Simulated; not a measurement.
# Stack of 1T-VSeTe under Y2NF2 MXene, shifted by a third of the diagonal in a perpendicular field, part 3 of 5

Wanted: the out-of-plane response of the stack of 1T-VSeTe under Y2NF2 MXene, shifted by a third of the diagonal. A positive field points along +c.

Plane-wave DFT, PBE+U-D4, built-in PAW.

So far. Step 4 (Single point, field 0.1 V/Å): The dipole is 0.205 e·Å, 0.0726 e·Å from its value without field. Step 5 (Atoms held, field -0.1 V/Å): The dipole is 0.0594 e·Å, -0.0726 e·Å from its value without field.

**6. Atoms held, field 0.5 V/Å**

Input file input.yaml:

```yaml
crystal:
  lattice:
    - [3.543690269, 0.0, 0.0]
    - [-1.7718451345, 3.0689257961, 0.0]
    - [0.0, 0.0, 28.6663164813]
  atoms:
    - { symbol: Te, position: [0.6666666667, 0.3333333333, 0.3139573236], spin: -0.13 }
    - { symbol: V, position: [0.0, 0.0, 0.3824189975], spin: 1.97 }
    - { symbol: Se, position: [0.3333333333, 0.6666666667, 0.4331371658], spin: -0.16 }
    - { symbol: F, position: [0.6666666667, 0.3333333333, 0.5171400917] }
    - { symbol: "Y", position: [0.0, 0.0, 0.5511579473] }
    - { symbol: "N", position: [0.3333333333, 0.6666666667, 0.5986347603] }
    - { symbol: "Y", position: [0.6666666667, 0.3333333333, 0.6440212392] }
    - { symbol: F, position: [0.0, 0.0, 0.6860426764] }
magnetization:
  spin_polarized: true
kpoints:
  mp_grid: { grid: [18, 18, 1] }
  band_path:
    path: [[0, 0, 0], [0.5, 0, 0], [0.33333333, 0.33333333, 0], [0, 0, 0]]
    npoints: 16
hamiltonian:
  xc: pbe
  dispersion: d4
  hubbard: { sites: [{ species: V, l: d, u_eff: 4.0 }] }
scf:
  occupations: { method: fermi_dirac, width: 0.02585 }
  convergence: { dr2_threshold: 1.0e-10 }
efield:
  axis: 3
  dipole_correction: true
  ramp_position: 0.887
  ramp_width: 0.202
  amplitude: 0.5
output:
  write_potential: true
  write_density: true
  volumetric_format: npy
```

The run is started by

```console
$ dft run input.yaml --threads 8 --pin off --max-ram 12288MiB --backend cpu --events-out ev --progress --plain --runs-dir out
```

Numbers of over 12 decimals in the logs are rounded to 6 here.

Output:

```text
Te: projections on atomic orbitals take those of the free atom [Kr] 4d10 5s2 5p4, of charge +0.00 (hamiltonian.pseudopotentials.projection_atoms); the dataset's partial waves leave at most 7.8e-6 of an orbital's norm unspanned inside its sphere
V: projections on atomic orbitals take those of the free atom [Ne] 3s2 3p6 3d3 4s2, of charge +0.00 (hamiltonian.pseudopotentials.projection_atoms); the dataset's partial waves leave at most 5.8e-7 of an orbital's norm unspanned inside its sphere
Se: projections on atomic orbitals take those of the free atom [Ar] 3d10 4s2 4p4, of charge +0.00 (hamiltonian.pseudopotentials.projection_atoms); the dataset's partial waves leave at most 2.3e-6 of an orbital's norm unspanned inside its sphere
F: projections on atomic orbitals take those of the free atom [He] 2s2 2p5, of charge +0.00 (hamiltonian.pseudopotentials.projection_atoms); the dataset's partial waves leave at most 1.6e-8 of an orbital's norm unspanned inside its sphere
Y: projections on atomic orbitals take those of the free atom [Ar 3d10] 4s2 4p6 4d1 5s2, of charge +0.00 (hamiltonian.pseudopotentials.projection_atoms); the dataset's partial waves leave at most 3.7e-6 of an orbital's norm unspanned inside its sphere
N: projections on atomic orbitals take those of the free atom [He] 2s2 2p3, of charge +0.00 (hamiltonian.pseudopotentials.projection_atoms); the dataset's partial waves leave at most 9.3e-9 of an orbital's norm unspanned inside its sphere
Engine: dft, aarch64-unknown-linux-gnu
Pseudopotentials: kind: paw
Pseudopotential: Te, paw, valence charge 16, recommended cutoff 420 eV (normal), Te.paw
Pseudopotential: V, paw, valence charge 13, recommended cutoff 420 eV (normal), V.paw
Pseudopotential: Se, paw, valence charge 16, recommended cutoff 420 eV (normal), Se.paw
Pseudopotential: F, paw, valence charge 7, recommended cutoff 420 eV (normal), F.paw
Pseudopotential: Y, paw, valence charge 11, recommended cutoff 420 eV (normal), Y.paw
Pseudopotential: N, paw, valence charge 5, recommended cutoff 420 eV (normal), N.paw
Functional definition: PBE
  parameter kappa = 0.804
  parameter beta = 0.066725
  exchange = pbe_x(kappa = kappa, mu = beta*pi^2/3)
  correlation = pbe_c(beta = beta)
Crystal: 8 atoms, lattice volume = 311.755 Å³
Basis set: ecut = 420 eV, 6053 PW (Γ)
Bands: 53, of which v1, the nominal top of the filled ones, is band 43 counted from 1 (42 counted from 0)
Symmetry: 6 space group operations
k-points: 37 of 324 (time reversal used)
Non-local potential: Te, projectors of the file, l = 0: 2, l = 1: 2, l = 2: 2, l = 3: 2
Non-local potential: V, projectors of the file, l = 0: 3, l = 1: 2, l = 2: 3, l = 3: 1
[...]
WARN: the run was ended behind the SCF: a stop ahead of an NSCF pass. The result of record stands; what else was asked for is given out only as far as it was finished by then, or is formed of that. The run will not end as completed
SCF converged after 109 iterations
Magnetization: 1.8625 μB (43.9313 up, 42.0687 down)
Absolute magnetization: 2.7419 μB (∫|ρ↑−ρ↓|, with the PAW one-centre terms)
Spin contamination: 0.2366 ħ² per cell (⟨S²⟩ above its minimum at these occupations)
Per-site moments (μB) at R_I (Å): [(-0.134218, 1.169457), (1.968267, 1.035346), (-0.156625, 1.035346), (-0.00285649, 0.934917), (-0.000220788, 0.934917), (-0.000350097, 1.000147), (0.000109966, 0.979370), (3.5783466434074673e-6, 0.979370)]
Free energy (F): -25068.450878 eV
Harris-Foulkes:  -25068.450878 eV  (|F-HF|=9.46e-11)
Internal energy: -25068.446004 eV  (E = F + TS)
E sigma→0 (E₀):  -25068.448441 eV
Entropy (-TS):   -0.004874 eV (-0.609 meV/atom)
Fermi energy:    3.054130 eV
Dipole field:    D = 0.287549 V/Å  (p = 0.495410 e·Å, saw-weighted, corrected)
Work function:   not extracted (applied field tilts the vacuum); planar V_es + V_field profile in the machine report
Levels:          The Fermi level and band energies are counted from a zero that moves with the ramp; work functions are not
--- Per-component energies (eV) ---
  E_band       = -1713.956610
  E_kinetic    = 1791.468189
  E_local      = -101761.577329  (includes V_loc(G=0)·N_el)
  E_nonlocal   = -657.711105
  E_hartree    = 50293.657336
  E_xc         = -928.534086
  E_vxc        = -1050.941920  (∫ρ·V_xc dr)
  E_hubbard    = 2.410417  (on-site DFT+U / exact-exchange correction)
  E_vhub       = -2.492672  (the Hubbard potential's part of the band-sum identity)
  E_paw        = -13866.150206  (= ΣΔE_a)
  E_vpaw       = -616.987988  (= ΣTr[D̂ρ^β])
  E_aug_tail   = 0.003717  (compensation charges beyond the density's cutoff)
  E_efield     = -0.176478  (sawtooth field / dipole correction)
  E_vefield    = -3.032291  (∫n·V_field dr)
  E_ewald      = 40060.095664
  E_disp       = -1.932124  (pairwise vdW)
  E_smearing   = -0.004874  (= −TS)
  E_closure    = 0.000000  (closes the sum)
  Σ components = -25068.450878   (vs F -25068.450878, Δ=0.00e0)
--- Band table (eV; the first three rows and the last of 74) ---
  k-point 0 ↑: bands = [... 39 lower, 1.0048, 1.1332, 1.1332, 3.8045, 4.2385, 4.2385, 4.3048, 4.4637, ... 6 higher]
  k-point 1 ↑: bands = [... 39 lower, 0.8215, 1.1189, 1.3157, 3.7356, 4.1157, 4.2554, 4.2871, 4.4367, ... 6 higher]
  k-point 2 ↑: bands = [... 39 lower, 0.6059, 1.0853, 1.5177, 3.2949, 3.8898, 4.1723, 4.2986, 4.4817, ... 6 higher]
  k-point 36 ↓: bands = [... 39 lower, -0.1166, 0.8321, 1.3012, 4.2373, 4.5676, 4.7472, 5.7838, 5.8226, ... 6 higher]
Occupation matrices written to <dir>
Error: SIGTERM received: cancelled by the caller ahead of an NSCF pass, in an analysis behind the self-consistent cycle: that cycle's result was reported, and what else the deck asks for behind it is given out only as far as it was finished by then, or is formed of that: a resume of the run directory makes the rest
Name the folder of runs with --runs-dir
```

Elapsed: 16 min, on 8 threads of Arm Neoverse N1, shared host; peak memory 3.2 GiB.

The run was cut off at the time limit after its SCF cycle had converged; no result of it is taken.

The program's message: “Error: SIGTERM received: cancelled by the caller ahead of an NSCF pass, in an analysis behind the self-consistent cycle: that cycle's result was reported, and what else the deck asks for behind it is …”

**7. Single point, field -0.3 V/Å**

input.yaml: that of step 6 with these lines changed.

```diff
@@ -31,6 +31,8 @@
   dipole_correction: true
-  ramp_position: 0.887
-  ramp_width: 0.202
-  amplitude: 0.5
+  ramp_position: 0.9415
+  ramp_width: 0.0931
+  amplitude: -0.3
 output:
+  dos: { projected: true, e_range: [-6, 5] }
+  bader: true
   write_potential: true
@@ -38 +40,2 @@
   volumetric_format: npy
+  elf: true
```

Output:

```text
Te: projections on atomic orbitals take those of the free atom [Kr] 4d10 5s2 5p4, of charge +0.00 (hamiltonian.pseudopotentials.projection_atoms); the dataset's partial waves leave at most 7.8e-6 of an orbital's norm unspanned inside its sphere
V: projections on atomic orbitals take those of the free atom [Ne] 3s2 3p6 3d3 4s2, of charge +0.00 (hamiltonian.pseudopotentials.projection_atoms); the dataset's partial waves leave at most 5.8e-7 of an orbital's norm unspanned inside its sphere
Se: projections on atomic orbitals take those of the free atom [Ar] 3d10 4s2 4p4, of charge +0.00 (hamiltonian.pseudopotentials.projection_atoms); the dataset's partial waves leave at most 2.3e-6 of an orbital's norm unspanned inside its sphere
F: projections on atomic orbitals take those of the free atom [He] 2s2 2p5, of charge +0.00 (hamiltonian.pseudopotentials.projection_atoms); the dataset's partial waves leave at most 1.6e-8 of an orbital's norm unspanned inside its sphere
Y: projections on atomic orbitals take those of the free atom [Ar 3d10] 4s2 4p6 4d1 5s2, of charge +0.00 (hamiltonian.pseudopotentials.projection_atoms); the dataset's partial waves leave at most 3.7e-6 of an orbital's norm unspanned inside its sphere
N: projections on atomic orbitals take those of the free atom [He] 2s2 2p3, of charge +0.00 (hamiltonian.pseudopotentials.projection_atoms); the dataset's partial waves leave at most 9.3e-9 of an orbital's norm unspanned inside its sphere
Engine: dft, aarch64-unknown-linux-gnu
Pseudopotentials: kind: paw
Pseudopotential: Te, paw, valence charge 16, recommended cutoff 420 eV (normal), Te.paw
Pseudopotential: V, paw, valence charge 13, recommended cutoff 420 eV (normal), V.paw
Pseudopotential: Se, paw, valence charge 16, recommended cutoff 420 eV (normal), Se.paw
Pseudopotential: F, paw, valence charge 7, recommended cutoff 420 eV (normal), F.paw
Pseudopotential: Y, paw, valence charge 11, recommended cutoff 420 eV (normal), Y.paw
Pseudopotential: N, paw, valence charge 5, recommended cutoff 420 eV (normal), N.paw
Functional definition: PBE
  parameter kappa = 0.804
  parameter beta = 0.066725
  exchange = pbe_x(kappa = kappa, mu = beta*pi^2/3)
  correlation = pbe_c(beta = beta)
Crystal: 8 atoms, lattice volume = 311.755 Å³
Basis set: ecut = 420 eV, 6053 PW (Γ)
Bands: 53, of which v1, the nominal top of the filled ones, is band 43 counted from 1 (42 counted from 0)
Symmetry: 6 space group operations
k-points: 37 of 324 (time reversal used)
Non-local potential: Te, projectors of the file, l = 0: 2, l = 1: 2, l = 2: 2, l = 3: 2
Non-local potential: V, projectors of the file, l = 0: 3, l = 1: 2, l = 2: 3, l = 3: 1
Non-local potential: Se, projectors of the file, l = 0: 2, l = 1: 2, l = 2: 3, l = 3: 1
Non-local potential: F, projectors of the file, l = 0: 2, l = 1: 2, l = 2: 1
[...]
SCF iter   8: F=—  HF=-25068.244090 eV  |F-HF|=—  |Δ(HF+E_count)|=   6.29e-2  Δρ=2.39e-2 (↑2.39e-2 ↓3.74e-3)  dr2=9.76e0  dr2_m=3.46e-1  M=2.574 μB ∫|m|=3.620 μB  β_m=0.30  ethr=3.10e-3  p=-0.102 e·Å  D=-5.94e-2 V/Å  ΔV_dip=1.70 eV  dr2_dipole=2.18e0  V_vac-E_F(+/−)=1.13/7.07 eV  ⟨swp⟩=2.5  Hψ=4798  notcnv=0  defer=237  κ⁻¹=2.8e-5(r=7)
SCF iter   9: F=—  HF=-25067.976889 eV  |F-HF|=—  |Δ(HF+E_count)|=   2.67e-1  Δρ=5.36e-3 (↑5.36e-3 ↓1.73e-3)  dr2=6.40e-1  dr2_m=1.40e-2  M=2.220 μB ∫|m|=3.361 μB  β_m=1.00  ethr=3.10e-3  p=-0.092 e·Å  D=-5.37e-2 V/Å  ΔV_dip=1.54 eV  dr2_dipole=1.78e-1  V_vac-E_F(+/−)=0.90/7.01 eV  ⟨swp⟩=2.8  Hψ=6053  notcnv=0  defer=278  κ⁻¹=2.3e-5(r=8)
SCF iter  10: F=—  HF=-25067.981359 eV  |F-HF|=—  |Δ(HF+E_count)|=   4.47e-3  Δρ=2.25e-3 (↑2.25e-3 ↓1.68e-3)  dr2=6.36e-3  dr2_m=6.85e-3  M=2.097 μB ∫|m|=3.295 μB  β_m=0.30  ethr=7.44e-4  p=-0.076 e·Å  D=-4.39e-2 V/Å  ΔV_dip=1.26 eV  dr2_dipole=4.33e-4  V_vac-E_F(+/−)=0.59/6.98 eV  ⟨swp⟩=3.2  Hψ=5289  notcnv=0  defer=271  κ⁻¹=7.9e-6(r=8)
[...]
spin-set hold released at iteration 13 (site moments contracting): the magnetisation degrees of freedom join the quasi-Newton model from the next iteration; the mixer history was flushed
[...]
SCF iter  89: F=—  HF=-25068.287142 eV  |F-HF|=—  |Δ(HF+E_count)|=  2.58e-10  Δρ=9.92e-8 (↑9.92e-8 ↓9.03e-8)  dr2=7.04e-11  dr2_m=9.51e-13  M=1.842 μB ∫|m|=2.760 μB  β_m=1.20  ethr=1.00e-12  p=-0.086 e·Å  D=-4.98e-2 V/Å  ΔV_dip=1.43 eV  dr2_dipole=1.18e-12  V_vac-E_F(+/−)=0.55/6.77 eV  ⟨swp⟩=2.1  Hψ=5109  notcnv=0  defer=170  κ⁻¹=2.1e-6(r=8)
SCF iter  90: F=—  HF=-25068.287142 eV  |F-HF|=—  |Δ(HF+E_count)|=  1.46e-10  Δρ=6.26e-8 (↑6.26e-8 ↓5.36e-8)  dr2=7.70e-11  dr2_m=2.14e-12  M=1.842 μB ∫|m|=2.760 μB  β_m=1.20  ethr=1.00e-12  p=-0.086 e·Å  D=-4.98e-2 V/Å  ΔV_dip=1.43 eV  dr2_dipole=1.94e-11  V_vac-E_F(+/−)=0.55/6.77 eV  ⟨swp⟩=1.5  Hψ=4106  notcnv=0  defer=171  κ⁻¹=1.2e-5(r=8)
SCF iter  91: F=—  HF=-25068.287142 eV  |F-HF|=—  |Δ(HF+E_count)|=  4.37e-11  Δρ=3.11e-8 (↑3.11e-8 ↓1.86e-8)  dr2=9.39e-12  dr2_m=3.43e-13  M=1.842 μB ∫|m|=2.760 μB  β_m=1.20  ethr=1.00e-12  p=-0.086 e·Å  D=-4.98e-2 V/Å  ΔV_dip=1.43 eV  dr2_dipole=1.48e-12  V_vac-E_F(+/−)=0.55/6.77 eV  ⟨swp⟩=1.9  Hψ=4262  notcnv=0  defer=169  κ⁻¹=2.4e-5(r=8)
SCF iter  92: F=-25068.287142 eV  HF=-25068.287142 eV  |F-HF|=6.91e-11  |Δ(HF+E_count)|=  1.46e-11  Δρ=5.72e-8 (↑5.72e-8 ↓3.65e-8)  dr2=7.56e-11  dr2_m=3.76e-13  M=1.842 μB ∫|m|=2.760 μB  ethr=1.00e-12  p=-0.086 e·Å  D=-4.98e-2 V/Å  ΔV_dip=1.43 eV  dr2_dipole=3.70e-12  V_vac-E_F(+/−)=0.55/6.77 eV  ⟨swp⟩=23.1  Hψ=23582  notcnv=0
SCF 1 converged in 92 iterations: F = -25068.287142 eV  dr2 = 7.56e-11
[...]
Symmetry: 2 space group operations
k-points: 91 of 324 (time reversal used)
[...]
Starting moments: Σ|m| = 2.26 μB on 3 of 8 sites; this step starts from the density that it was given
[...]
efield: sawtooth ramp at fractional position 0.9415 (kept from the solve that this one continues, or follows in the run), width 0.0931; the density the first Hamiltonian is built on has a dipole p = -0.086 e·Å; the dipole correction subtracts the counter field D = -4.98e-2 V/Å, which shifts the + side's vacuum level by +1.43 eV against the − side's; the planar-averaged density in the ramp window peaks in size at 3.8e-6 e/Å³
[...]
```

It took 13 min on 8 threads; peak memory 6.3 GiB.

The run was cut off at the time limit after its SCF cycle had converged; no result of it is taken.

**8. Response, atoms held**

This step: plane-wave DFT, PBE+U-D4, built-in PAW; response to a field along the normal, atoms held.

The dipoles give the slope, and the difference of two potentials shows where the field is screened.

Numbers from this step:

- equivalent conductor thickness p/(ε₀AE): 12.08 Å
- distance between the outer atoms: 10.67 Å

Table of dipole of the cell by applied field:

```
applied field (V/Å)  dipole of the cell (e·Å)
            -0.1000                    0.0594
             0.0000                     0.132
             0.1000                     0.205
```

The total moment by applied field:

```csv
applied field (V/Å),total moment (μB)
-0.1000,1.85
0.0000,1.85
0.1000,1.85
```

Local field over the applied field, running mean. From the potentials at -0.1 and 0.1 V/Å; running mean over 2.5 Å. Table of local field over applied field by z:

| z (Å) | local field over applied field |
| --- | --- |
| 5 | 0.992 |
| 6 | 0.944 |
| 7 | 0.734 |
| 8 | 0.393 |
| 9 | 0.0888 |
| 10 | -0.00278 |
| 11 | -0.00255 |
| 12 | 0.00762 |
| 13 | 2.8e-4 |
| 14 | -8.6e-5 |
| 15 | 0.00470 |
| 16 | 0.00103 |
| 17 | 0.0180 |
| 18 | 0.0957 |
| 19 | 0.273 |
| 20 | 0.563 |
| 21 | 0.835 |
| 22 | 0.975 |
| 23 | 0.998 |
| 24 | 1.000 |

The induced electron density oscillates, so the rows of the table below give means over windows of 1 Å about each position, cut where the curve ends. Its maxima inside the range that stand out by 2 % of the span (Å: e/Å³ per V/Å): 7.8: 0.00340, 11.0: 5.3e-4, 12.5: 1.7e-4, 16.4: 2.2e-4, 19.0: -7.7e-4, 19.9: -0.00142. Its minima: 10.5: -0.00107, 11.5: -1.6e-4, 13.6: -8.2e-5, 18.5: -0.00119, 19.6: -0.00221, 20.3: -0.00286.

Electrons, planar mean, per unit field. Induced electron density against z; means over each step:

z (Å), induced electron density (e/Å³ per V/Å) and a bar from the least value:
```
        5    0.00004 ##############
        6    0.00032 ################
        7    0.00176 #########################
        8    0.00260 ##############################
        9    0.00095 ####################
       10   -0.00017 #############
       11   -0.00005 #############
       12    0.00007 ##############
       13    0.00003 ##############
       14   -0.00006 #############
       15    0.00001 ##############
       16    0.00005 ##############
       17   -0.00016 #############
       18   -0.00071 #########
       19   -0.00119 ######
       20   -0.00219 
       21   -0.00117 ######
       22   -0.00013 #############
       23   -0.00001 ##############
       24    0.00000 ##############
```

By hand: between -0.1 and 0.1 V/Å the dipole changes by 0.1452 e·Å, a slope of 0.7260 e·Å²/V. A perfect conductor of thickness t has p = ε₀AEt, so t = 180.95 × 0.7260 / 10.875 = 12.08 Å (e/ε₀ = 180.95 V·Å, A in Å²).

The induced dipole is that of a conductor 12.08 Å thick.

[end of part 3 of 5]

[Logs are printed without paths, hosts, clocks, repeated set-up lines and the standing remarks that a program may print on its own settings, such as how far it seeks lower states.]

[Hosts, paths, dates, database ids (printed as entryN), source tags and the programs' standing remarks are cut or masked in the printed files.]

[Maps of the electrostatic potential energy from the program leave out the sawtooth potential of an applied field or a dipole correction, so their vacuum need not be flat; planar profiles and work functions include it.]
